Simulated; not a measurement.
**WGe2N4 bilayer (AB) in a perpendicular field**

What dipole does a perpendicular field induce in the WGe2N4 bilayer (AB), and does the gap follow? A positive field points along +c.

Program: an electronic-structure code. Level of theory: plane-wave DFT, PBE-D3(BJ), built-in PAW, in the first sound run; inputs show where later runs differ. Results are calculated unless marked as measured.

**1. The structure**

The cell holds 14 atoms: 8 N, 4 Ge and 2 W. Its edges and angles: a = 3.020 Å, b = 3.020 Å, c = 66.829 Å, α = 90.0°, β = 90.0°, γ = 120.0°. Regions: layer 1: WGe2N4, 7 atoms (4 N, 2 Ge and 1 W); layer 2: WGe2N4, 7 atoms (4 N, 2 Ge and 1 W). Vacuum lies along c.

Structure file:

```xyz
14
Lattice="3.0200 0.0000 0.0000 -1.5100 2.6154 0.0000 0.0000 0.0000 66.8291" Properties=species:S:1:pos:R:3
N     0.0000    0.0000   24.4500
Ge    0.0000    1.7436   25.0378
N     0.0000    1.7436   26.8778
W     0.0000    0.0000   28.1323
N     0.0000    1.7436   29.3868
Ge    0.0000    1.7436   31.2268
N     0.0000    0.0000   31.8145
N     0.0000    1.7436   35.0145
Ge    1.5100    0.8718   35.6023
N     1.5100    0.8718   37.4423
W     0.0000    1.7436   38.6968
N     1.5100    0.8718   39.9513
Ge    1.5100    0.8718   41.7913
N     0.0000    1.7436   42.3791
```

**2. Relaxing the slab**

The starting cell is a guess, so the in-plane lattice and the atoms are relaxed first, with the slab cut off from its images along the normal.

Contents of input.yaml:

```yaml
crystal:
  lattice:
    - [3.02, 0.0, 0.0]
    - [-1.51, 2.6153967194, 0.0]
    - [0.0, 0.0, 66.8290571678]
  atoms:
    - { symbol: "N", position: [0.0, 0.0, 0.36585882] }
    - { symbol: Ge, position: [0.3333333333, 0.6666666667, 0.3746538585] }
    - { symbol: "N", position: [0.3333333333, 0.6666666667, 0.4021867922] }
    - { symbol: W, position: [0.0, 0.0, 0.4209585693] }
    - { symbol: "N", position: [0.3333333333, 0.6666666667, 0.4397303464] }
    - { symbol: Ge, position: [0.3333333333, 0.6666666667, 0.4672632801] }
    - { symbol: "N", position: [0.0, 0.0, 0.4760583185] }
    - { symbol: "N", position: [0.3333333333, 0.6666666667, 0.5239416815] }
    - { symbol: Ge, position: [0.6666666667, 0.3333333333, 0.5327367199] }
    - { symbol: "N", position: [0.6666666667, 0.3333333333, 0.5602696536] }
    - { symbol: W, position: [0.3333333333, 0.6666666667, 0.5790414307] }
    - { symbol: "N", position: [0.6666666667, 0.3333333333, 0.5978132078] }
    - { symbol: Ge, position: [0.6666666667, 0.3333333333, 0.6253461415] }
    - { symbol: "N", position: [0.3333333333, 0.6666666667, 0.63414118] }
  periodic: [true, true, false]
kpoints:
  mp_grid: { grid: [12, 12, 1] }
hamiltonian:
  xc: pbe
  dispersion: d3bj
scf:
  occupations: { method: fermi_dirac, width: 0.05 }
  convergence: { dr2_threshold: 1.0e-09 }
relax:
  f_tol: 0.004
  max_steps: 90
  cell: {}
output:
  write_potential: true
  write_density: true
  volumetric_format: npy
```

On the command line:

```console
$ dft run input.yaml --threads 8 --pin off --max-ram 12288MiB --backend cpu --events-out ev --progress --plain --runs-dir out
```

Numbers of over 12 decimals in the logs are rounded to 6 here.

Output:

```text
Warning: relax.cell: scf.convergence.dr2_threshold = 1e-9 eV is looser than the 1.79479762232e-10 eV advised for a relaxation that steers and ends on the stress (1e-10 eV for each atom of the cell: 14, times the square of relax.cell.stress_2d_tol = 0.05 N/m over 27.9 Å (the atoms' height at the walk's start and 5 Å past either face), 1.790e-2 GPa, over a crystal's default 0.05). What an SCF threshold leaves in a stress goes as its square root, and in the free energy as the threshold itself, and one threshold admits the most on a small cell: [figures from the program's tests cut] Set scf.convergence.dr2_threshold to 1.79479762232e-10 eV or tighter. [rest of the remark cut]
Engine: dft, x86_64-unknown-linux-gnu
Pseudopotentials: kind: paw
Pseudopotential: N, paw, valence charge 5, recommended cutoff 420 eV (normal), N.paw
Pseudopotential: Ge, paw, valence charge 14, recommended cutoff 420 eV (normal), Ge.paw
Pseudopotential: W, paw, valence charge 14, recommended cutoff 420 eV (normal), W.paw
Functional definition: PBE
  parameter kappa = 0.804
  parameter beta = 0.066725
  exchange = pbe_x(kappa = kappa, mu = beta*pi^2/3)
  correlation = pbe_c(beta = beta)
Crystal: 14 atoms, lattice volume = 527.849 Å³
Basis set: ecut = 420 eV, 10135 PW (Γ), exchange–correlation on 48×48×900 points (8 copies of the dense FFT grid, shifted against one another)
Bands: 76, of which v1, the nominal top of the filled ones, is band 62 counted from 1 (61 counted from 0)
Symmetry: 6 space group operations
Space group: P3m1 (ITA 156), of the structure as read, at distance tolerance 8.1e-5 Å
k-points: 19 of 144 (time reversal used)
Non-local potential: N, projectors of the file, l = 0: 2, l = 1: 2, l = 2: 1
Non-local potential: Ge, projectors of the file, l = 0: 2, l = 1: 2, l = 2: 3, l = 3: 1
Non-local potential: W, projectors of the file, l = 0: 3, l = 1: 2, l = 2: 2, l = 3: 1
PAW form: soft (Blöchl's): semilocal exchange-correlation on the pseudo side does not see the compensation charge
PAW one-centre angular grid: N, 110 points (default); XC on 64 Gauss nodes
PAW one-centre angular grid: Ge, 590 points (default); XC on 64 Gauss nodes
PAW one-centre angular grid: W, 590 points (default); XC on 64 Gauss nodes
Initial density: superposition of atomic densities (neutral atoms: chi_scale 0, normalization atom), corrected by the library's trained network
Initial wavefunctions: pseudopotential atomic-orbital guess
Functional: x = pbe(κ = 0.804, μ = 0.219515), c = pbe(β = 0.066725)
SCF iter   1: F=—  HF=-41027.817808 eV  |F-HF|=—  |Δ(HF+E_count)|=         —  Δρ=3.03e-3  dr2=5.55e-2  ethr=1.77e-3  ⟨swp⟩=12.0  Hψ=8877  notcnv=0  defer=28
preconditioner: auto → Resta (q_TF=auto, 2.143 Å⁻¹)  ε∞=1.9  [insulator: Δε(μ)=1.604 eV  Ē_g=18.097 eV  σ=0.050 eV  W_gap=1.00  n_scr=44 (ndim 8)  ℏωp=16.8 eV  f_vac=0.687  D(μ)=0.00/eV (n_scr^D=0)  ε∞_Penn≈1.9  vacuum switching on, ρ_ref=2.4e-2 e/Å³]
SCF iter   2: F=—  HF=-41027.825957 eV  |F-HF|=—  |Δ(HF+E_count)|=   8.15e-3  Δρ=2.18e-3  dr2=4.56e-2  ethr=4.48e-5  ⟨swp⟩=4.6  Hψ=4593  notcnv=0  defer=132
SCF iter   3: F=—  HF=-41027.822048 eV  |F-HF|=—  |Δ(HF+E_count)|=   3.91e-3  Δρ=1.24e-3  dr2=8.45e-3  ethr=3.68e-5  ⟨swp⟩=2.6  Hψ=1954  notcnv=0  defer=132
SCF iter   4: F=—  HF=-41027.823517 eV  |F-HF|=—  |Δ(HF+E_count)|=   1.47e-3  Δρ=6.82e-4  dr2=3.63e-3  ethr=6.81e-6  ⟨swp⟩=3.2  Hψ=2483  notcnv=0  defer=132
SCF iter   5: F=—  HF=-41027.823613 eV  |F-HF|=—  |Δ(HF+E_count)|=   9.57e-5  Δρ=1.60e-4  dr2=7.21e-5  ethr=2.93e-6  ⟨swp⟩=3.1  Hψ=2341  notcnv=0  defer=132
SCF iter   6: F=—  HF=-41027.823685 eV  |F-HF|=—  |Δ(HF+E_count)|=   7.21e-5  Δρ=6.87e-5  dr2=1.25e-5  ethr=5.81e-8  ⟨swp⟩=3.4  Hψ=3225  notcnv=0  defer=132
SCF iter   7: F=—  HF=-41027.823697 eV  |F-HF|=—  |Δ(HF+E_count)|=   1.17e-5  Δρ=3.13e-5  dr2=4.57e-6  ethr=1.01e-8  ⟨swp⟩=3.7  Hψ=3283  notcnv=0  defer=132
SCF iter   8: F=—  HF=-41027.823793 eV  |F-HF|=—  |Δ(HF+E_count)|=   9.62e-5  Δρ=1.34e-5  dr2=9.37e-7  ethr=3.69e-9  ⟨swp⟩=3.1  Hψ=2615  notcnv=0  defer=132
SCF iter   9: F=—  HF=-41027.823793 eV  |F-HF|=—  |Δ(HF+E_count)|=   2.14e-7  Δρ=3.96e-6  dr2=6.55e-8  ethr=7.55e-10  ⟨swp⟩=3.0  Hψ=2554  notcnv=0  defer=132
SCF iter  10: F=—  HF=-41027.823793 eV  |F-HF|=—  |Δ(HF+E_count)|=   1.20e-7  Δρ=1.54e-6  dr2=4.42e-8  ethr=5.28e-11  ⟨swp⟩=3.1  Hψ=3085  notcnv=0  defer=132
SCF iter  11: F=—  HF=-41027.823793 eV  |F-HF|=—  |Δ(HF+E_count)|=   1.36e-8  Δρ=8.64e-7  dr2=1.13e-8  ethr=3.56e-11  ⟨swp⟩=3.0  Hψ=2114  notcnv=0  defer=132
SCF iter  12: F=—  HF=-41027.823793 eV  |F-HF|=—  |Δ(HF+E_count)|=   5.96e-9  Δρ=4.26e-7  dr2=1.02e-9  ethr=9.08e-12  ⟨swp⟩=3.7  Hψ=2817  notcnv=0  defer=132
SCF iter  13: F=-41027.823793 eV  HF=-41027.823793 eV  |F-HF|=4.80e-10  |Δ(HF+E_count)|=   1.08e-9  Δρ=1.36e-7  dr2=1.39e-10  ethr=1.00e-12  ⟨swp⟩=13.0  Hψ=11681  notcnv=0
SCF 1 converged in 13 iterations: F = -41027.823793 eV  dr2 = 1.39e-10
  greatest PAW one-centre occupation: 1.000 electrons in one spin orbital (limit 2), on the W atom at site 3 (counted from 0), in its partial waves of l = 0
relax step   1: F+E_penalty+E_count = -41027.82379325 eV  Δ(F+E_penalty+E_count) = +0.000e0 eV  max|allowed force component| = 1.574e0 eV/Å  Δτ_max = 0.0000 Å  P = -9.725 N/m  Ω = 527.849 Å³  fix = [c, alpha, beta]  reactions: c -0.000 N/m  (13 SCF iters, accepted)
Crystal: 14 atoms, lattice volume = 518.410 Å³
Basis set: ecut = 420 eV, 9835 PW (Γ), exchange–correlation on 48×48×900 points (8 copies of the dense FFT grid, shifted against one another)
Initial density: handed on by an earlier stage of this run
Initial wavefunctions: those handed on with the density
iter 1 solved again at ethr=6.99e-4 eV; its pass at ethr=3.10e-3 eV (dr2=8.67e-1 eV) is discarded
SCF iter   1: F=—  HF=-41028.210986 eV  |F-HF|=—  |Δ(HF+E_count)|=         —  Δρ=1.77e-2  dr2=8.70e-1  ethr=6.99e-4  ⟨swp⟩=4.3  Hψ=9376  notcnv=0  defer=26
preconditioner: auto → Resta (q_TF=auto, 2.150 Å⁻¹)  ε∞=1.9  [insulator: Δε(μ)=1.406 eV  Ē_g=18.259 eV  σ=0.050 eV  W_gap=1.00  n_scr=44 (ndim 8)  ℏωp=16.9 eV  f_vac=0.692  D(μ)=0.00/eV (n_scr^D=0)  ε∞_Penn≈1.9  vacuum switching on, ρ_ref=2.4e-2 e/Å³]
SCF iter   2: F=—  HF=-41028.031481 eV  |F-HF|=—  |Δ(HF+E_count)|=   1.80e-1  Δρ=8.71e-3  dr2=1.93e-1  ethr=6.99e-4  ⟨swp⟩=4.9  Hψ=2923  notcnv=0  defer=17
SCF iter   3: F=—  HF=-41028.070529 eV  |F-HF|=—  |Δ(HF+E_count)|=   3.90e-2  Δρ=5.05e-3  dr2=4.68e-1  ethr=1.56e-4  ⟨swp⟩=5.4  Hψ=3995  notcnv=0  defer=101  recentre
[...]
relax step   5: F+E_penalty+E_count = -41028.03133985 eV  Δ(F+E_penalty+E_count) = -6.992e-4 eV  max|allowed force component| = 5.303e-3 eV/Å  Δτ_max = 0.0080 Å  P = +0.008 N/m  Ω = 520.146 Å³  energy of the carried Pulay correction = +7.145e-3 eV  fix = [c, alpha, beta]  reactions: c +0.000 N/m  (11 SCF iters, accepted)
[...]
relax step   6: F+E_penalty+E_count = -41028.03136859 eV  Δ(F+E_penalty+E_count) = -2.874e-5 eV  max|allowed force component| = 2.993e-3 eV/Å  Δτ_max = 0.0006 Å  P = +0.018 N/m  Ω = 520.119 Å³  energy of the carried Pulay correction = +7.170e-3 eV  fix = [c, alpha, beta]  reactions: c +0.000 N/m  (6 SCF iters, accepted)
[...]
relax step   7: F+E_penalty+E_count = -41028.02470013 eV  Δ(F+E_penalty+E_count) = +6.668e-3 eV  max|allowed force component| = 2.683e-3 eV/Å  Δτ_max = 0.0000 Å  P = -0.136 N/m  Ω = 520.119 Å³  fix = [c, alpha, beta]  reactions: c -0.000 N/m  stress off target by 1.36e-1 N/m on what of the cell is left free  SCF on the basis re-selected at this cell (its energy is not comparable with the rows above)  (6 SCF iters)
[...]
relax step   8: F+E_penalty+E_count = -41028.02482027 eV  Δ(F+E_penalty+E_count) = -1.201e-4 eV  max|allowed force component| = 1.200e-4 eV/Å  Δτ_max = 0.0006 Å  P = -0.002 N/m  Ω = 519.999 Å³  energy of the carried Pulay correction = +1.115e-4 eV  fix = [c, alpha, beta]  reactions: c -0.000 N/m  (7 SCF iters, accepted)
iter 1 solved again at ethr=1.29e-7 eV; its pass at ethr=3.10e-3 eV (dr2=1.60e-4 eV) is discarded
SCF iter   1: F=—  HF=-41028.024461 eV  |F-HF|=—  |Δ(HF+E_count)|=         —  Δρ=1.63e-6  dr2=4.95e-9  ethr=1.29e-7  ⟨swp⟩=7.6  Hψ=17057  notcnv=0
eigensolver tolerance schedule: the retry pair's looser diagonalisation over-reported the residual by 32380.83 of it (diagonalisation noise at an unbounded share of the residual, at the tolerance the schedule requests for it); recorded, not acted on — ethr = c·dr2/N_el stays at c = 1.0e-1
SCF iter   2: F=—  HF=-41028.024666 eV  |F-HF|=—  |Δ(HF+E_count)|=   2.04e-4  Δρ=9.08e-7  dr2=4.18e-9  ethr=3.99e-12  ⟨swp⟩=8.3  Hψ=7586  notcnv=0
SCF iter   3: F=-41028.024666 eV  HF=-41028.024666 eV  |F-HF|=3.86e-10  |Δ(HF+E_count)|=  3.78e-10  Δρ=6.44e-7  dr2=9.66e-10  ethr=1.00e-12  ⟨swp⟩=19.3  Hψ=15125  notcnv=0
SCF 9 converged in 3 iterations: F = -41028.024666 eV  dr2 = 9.66e-10
relax step   9: F+E_penalty+E_count = -41028.02466575 eV  Δ(F+E_penalty+E_count) = +1.545e-4 eV  max|allowed force component| = 1.084e-4 eV/Å  Δτ_max = 0.0000 Å  P = -0.004 N/m  Ω = 519.999 Å³  fix = [c, alpha, beta]  reactions: c -0.000 N/m  stress off target by 3.57e-3 N/m on what of the cell is left free  SCF on the basis re-selected at this cell (its energy is not comparable with the rows above)  (3 SCF iters)
basis re-selected at this cell: Δ(F+E_penalty+E_count) = +1.545e-4 eV, ΔP = -0.002 N/m vs the last step (what re-selecting the basis moved, of the pressure what is left beyond the Pulay correction that the steps carried, after the strain that the cell walked since its last selection, with what the two solves' SCF thresholds leave and, on support functions, any second-order correction that the steps lacked; it is no m [...]
WARN: The output density's exchange-correlation potential varies sharply where the density is thin. Do not read a vacuum level from v_tot or v_xc, or from such a field of the output density. On a cell that repeats whose density bears no net charge and no dipole along the vacuum's axis use v_es (v_loc + v_h of the components); under efield.dipole_correction with no amplitude use v_es + v_field, which holds any externa [...]
SCF converged after 3 iterations
Free energy (F): -41028.024666 eV
Harris-Foulkes:  -41028.024666 eV  (|F-HF|=3.86e-10)
Internal energy: -41028.024666 eV  (E = F + TS)
E sigma→0 (E₀):  -41028.024666 eV
Entropy (-TS):   -0.000000 eV (-0.000 meV/atom)
Fermi energy:    -4.622886 eV
--- Per-component energies (eV) ---
  E_band       = -2974.586316
  E_kinetic    = 2398.074506
  E_local      = -1807473.514080  (includes V_loc(G=0)·N_el)
  E_nonlocal   = 2058.055352
  E_hartree    = 901535.932988
  E_xc         = -1316.827493
  E_vxc        = -1347.980510  (∫ρ·V_xc dr)
  E_paw        = -26238.511055  (= ΣΔE_a)
  E_vpaw       = -1681.095389  (= ΣTr[D̂ρ^β])
  E_aug_tail   = 0.001940  (compensation charges beyond the density's cutoff)
  E_ewald      = 888012.433190
  E_disp       = -3.670014  (pairwise vdW)
  E_smearing   = -0.000000  (= −TS)
  E_closure    = -0.000000  (closes the sum)
  Σ components = -41028.024666   (vs F -41028.024666, Δ=0.00e0)
--- Forces (eV/Å), atoms counted from 1 ---
  atom   1  N      0.00000000    -0.00000000    -0.00010489
  atom   2  Ge     0.00000000     0.00000000     0.00002949
  atom   3  N      0.00000000    -0.00000000    -0.00006879
  atom   4  W      0.00000000    -0.00000000     0.00002159
  atom   5  N      0.00000000    -0.00000000    -0.00003264
  atom   6  Ge    -0.00000000     0.00000000     0.00006413
  atom   7  N      0.00000000    -0.00000000    -0.00004398
  atom   8  N     -0.00000000    -0.00000000     0.00003174
  atom   9  Ge     0.00000000     0.00000000    -0.00007337
  atom  10  N      0.00000000    -0.00000000     0.00005186
  atom  11  W      0.00000000    -0.00000000    -0.00001526
  atom  12  N      0.00000000    -0.00000000     0.00008787
  atom  13  Ge    -0.00000000     0.00000000    -0.00005336
  atom  14  N      0.00000000    -0.00000000     0.00010864
  max |Σ_I F_I| component: 3.03e-6 eV/Å
--- 2D stress c σ (N/m, compression-positive) ---
       -0.003566      -0.000000      -0.000000
       -0.000000      -0.003566       0.000000
       -0.000000       0.000000      -0.000000
  P = ½ c Tr σ = -0.0036 N/m
--- Band table (eV; the first three rows and the last of 19) ---
  k-point 0: bands = [... 58 lower, -7.8128, -7.2714, -5.6434, -5.3965, -3.5080, -3.3803, -3.2806, -3.1256, ... 10 higher]
  k-point 1: bands = [... 58 lower, -7.5965, -7.2179, -5.5392, -5.3760, -3.4868, -3.3374, -3.2193, -3.0247, ... 10 higher]
  k-point 2: bands = [... 58 lower, -7.6105, -7.3205, -5.8454, -5.7371, -3.4598, -3.2666, -2.9750, -2.7949, ... 10 higher]
  k-point 18: bands = [... 58 lower, -7.5392, -7.4325, -6.0367, -5.9297, -3.9265, -3.8183, -1.8777, -1.8198, ... 10 higher]
  the weakly bound empty levels are not read free of the cell's end (no_gap_told)
--- Relaxed structure (7 steps of the walk, 7 accepted, 2 SCFs on fresh bases) ---
  F+E_penalty+E_count = -41028.02466575 eV   max|allowed force component| = 1.084e-4 eV/Å   (the final SCF, on the basis selected at the relaxed cell)
  cell:  # Å, volume = 519.9994 Å³
    - [2.997460, 0, 0]
    - [-1.498730, 2.595877, 0]
    - [0, 0, 66.8290571678]
  atoms:
    - { symbol: N, position: [4.6207424167004267e-17, -7.552537548908527e-19, 0.367238] }
    - { symbol: Ge, position: [0.333333, 0.666667, 0.376756] }
    - { symbol: N, position: [0.333333, 0.666667, 0.404846] }
    - { symbol: W, position: [4.84845525407827e-17, -7.552537548908606e-19, 0.423141] }
    - { symbol: N, position: [0.333333, 0.666667, 0.441431] }
    - { symbol: Ge, position: [0.333333, 0.666667, 0.469500] }
    - { symbol: N, position: [5.0386123958322714e-17, -7.552537548908478e-19, 0.478911] }
    - { symbol: N, position: [0.333333, 0.666667, 0.521070] }
    - { symbol: Ge, position: [0.666667, 0.333333, 0.530505] }
    - { symbol: N, position: [0.666667, 0.333333, 0.558572] }
    - { symbol: W, position: [0.333333, 0.666667, 0.576862] }
    - { symbol: N, position: [0.666667, 0.333333, 0.595157] }
    - { symbol: Ge, position: [0.666667, 0.333333, 0.623247] }
    - { symbol: N, position: [0.333333, 0.666667, 0.632764] }
```

The job ended after 76 s (8 threads of INTEL XEON PLATINUM 8581C at 2.10GHz (Emerald Rapids), shared host; peak memory 2.1 GiB).

The steps of the relaxation:

```csv
step,energy less that of the first step (eV),largest force component (eV/Å),volume (Å³)
1,0.0000,1.5742,527.85
2,-0.1924,0.3088,518.41
3,-0.2057,0.1167,519.04
4,-0.2068,0.0209,520.64
5,-0.2075,0.0053,520.15
6,-0.2076,0.0030,520.12
7*,-0.2009,0.0027,520.12
8,-0.2010,0.0001,520.00
9*,-0.2009,0.0001,520.00
```

Relaxation steps marked * repeat the geometry before them on a plane-wave basis chosen anew for their cell, so energy and pressure can jump there.

The run keeps the 6 symmetry operations that it works with, so distortions that break them were not tested.

```csv
cell as run,before,after,change
a (Å),3.020,2.997,-0.7 %
b (Å),3.020,2.997,-0.7 %
```

The atoms that moved most (Å, along periodic axes as changes of fractional coordinates times the final cell, across vacuum about the mean position):

```csv
atom,dx,dy,dz,length
N8,0.000,0.000,-0.192,0.192
N7,0.000,0.000,0.191,0.191
N3,0.000,0.000,0.178,0.178
N12,0.000,0.000,-0.178,0.178
Ge6,0.000,0.000,0.149,0.149
Ge9,0.000,0.000,-0.149,0.149
W4,0.000,0.000,0.146,0.146
W11,0.000,0.000,-0.146,0.146
```

The relaxed structure:

```xyz
14
Lattice="2.9975 0.0000 0.0000 -1.4987 2.5959 0.0000 0.0000 0.0000 66.8291" Properties=species:S:1:pos:R:3
N     0.0000    0.0000   24.5422
Ge    0.0000    1.7306   25.1782
N     0.0000    1.7306   27.0555
W     0.0000    0.0000   28.2781
N     0.0000    1.7306   29.5004
Ge    0.0000    1.7306   31.3763
N     0.0000    0.0000   32.0052
N     0.0000    1.7306   34.8226
Ge    1.4987    0.8653   35.4531
N     1.4987    0.8653   37.3289
W     0.0000    1.7306   38.5511
N     1.4987    0.8653   39.7738
Ge    1.4987    0.8653   41.6510
N     0.0000    1.7306   42.2871
```

The lattice constant a goes from 3.020 to 2.997 Å.

(Part 1 of 3 ends here.)

[Logs are printed without paths, hosts, clocks, repeated set-up lines and the standing remarks that a program may print on its own settings, such as how far it seeks lower states.]

[Hosts, paths, dates, database ids (printed as entryN), source tags and the programs' standing remarks are cut or masked in the printed files.]

[Maps of the electrostatic potential energy from the program leave out the sawtooth potential of an applied field or a dipole correction, so their vacuum need not be flat; planar profiles and work functions include it.]
